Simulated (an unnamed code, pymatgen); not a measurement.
**An unknown phase: cell and symmetry from its lines**

The list is the powder pattern of one crystalline phase, taken with neutrons of λ = 2.0775 Å. It contains Rh, Sr, Si and Al.

Simulated with pymatgen: kinematic powder neutron diffraction, constant wavelength, bound coherent scattering lengths of natural elements, Lorentz factor 1/(sin² θ cos θ), nuclear scattering alone; isotropic B of 0.8 Å² (Rh), 0.66 Å² (Sr), 0.81 Å² (Si) and 1.11 Å² (Al). Listed are lines of intensity 1 or more between 0° and 80°.

2θ in degrees (relative intensity): 28.568 (6.8), 29.025 (2.6), 32.130 (7.8), 40.844 (9.1), 41.179 (71), 43.523 (49), 44.159 (3.6), 50.884 (66), 53.441 (15), 59.137 (100), 61.712 (61), 66.969 (3.0), 67.208 (2.5), 67.922 (54), 68.910 (3.9), 74.595 (52), 75.279 (18), 76.680 (5.5), 77.583 (1.1)

Q: What are the crystal system, the lattice parameters and the possible space groups?

The lines index on tetragonal axes, where 1/d² = (h² + k²)/a² + l²/c². Least squares over the listed lines gives 1/a² = 0.056420 and 1/c² = 0.014550 Å⁻².

| 2θ (°) | 1/d² obs | hkl | 1/d² calc |
| --- | --- | --- | --- |
| 28.568 | 0.05642 | 100 | 0.05642 |
| 29.025 | 0.05820 | 002 | 0.05820 |
| 32.130 | 0.07097 | 101 | 0.07097 |
| 40.844 | 0.11284 | 110 | 0.11284 |
| 41.179 | 0.11462 | 102 | 0.11462 |
| 43.523 | 0.12739 | 111 | 0.12739 |
| 44.159 | 0.13095 | 003 | 0.13095 |
| 50.884 | 0.17104 | 112 | 0.17104 |
| 53.441 | 0.18737 | 103 | 0.18737 |
| 59.137 | 0.22568 | 200 | 0.22568 |
| 61.712 | 0.24379 | 113 | 0.24379 |
| 66.969 | 0.28210 | 210 | 0.28210 |
| 67.208 | 0.28388 | 202 | 0.28388 |
| 67.922 | 0.28922 | 104 | 0.28922 |
| 68.910 | 0.29665 | 211 | 0.29665 |
| 74.595 | 0.34030 | 212 | 0.34030 |
| 75.279 | 0.34564 | 114 | 0.34564 |
| 76.680 | 0.35663 | 203 | 0.35663 |
| 77.583 | 0.36375 | 005 | 0.36375 |

Cell: a = 4.2100 Å, c = 8.2903 Å; volume 146.9 Å³.

In the true structure no condition holds for general hkl: the lattice is primitive. The space group sets no further condition on zones or rows. Absences alone leave P4, P-4, P4/m, P422, P4mm, P-42m, P-4m2 and P4/mmm; intensities must choose among them.

The lines alone don't give the cell's content. In the model, 1 formula unit of SrAl4Si2Rh fills the cell, 18.4 Å³ a site, density 4.01 g/cm³.

The pattern was computed from this structure, SrAl₄Si₂Rh, P4/mmm (no. 123):

```
site  atom    x    y       z
  1a    Rh    0    0       0
  1b    Sr    0    0     1/2
  2h    Si  1/2  1/2  0.6448
  4i    Al  1/2    0  0.8343
```

The structure is made up (other elements in a known structure type) and was relaxed with DFT (r2SCAN) in that symmetry; it need not be stable.

What the underlying runs cost (SrAl4Si2Rh), all on 4 threads of Arm Neoverse V2, shared host:

| program | run | level | atoms | k-mesh | cutoff | wall time |
| --- | --- | --- | --- | --- | --- | --- |
| pymatgen | neutron powder pattern | – | – | – | – | 1.1 s |
| unnamed code | cell relaxation | r2SCAN | 8 | 6×6×3 | 500 eV | 19 s |

[Logs are printed without paths, hosts, clocks, repeated set-up lines and the standing remarks that a program may print on its own settings, such as how far it seeks lower states.]

[A formula made up here can match a known compound.]
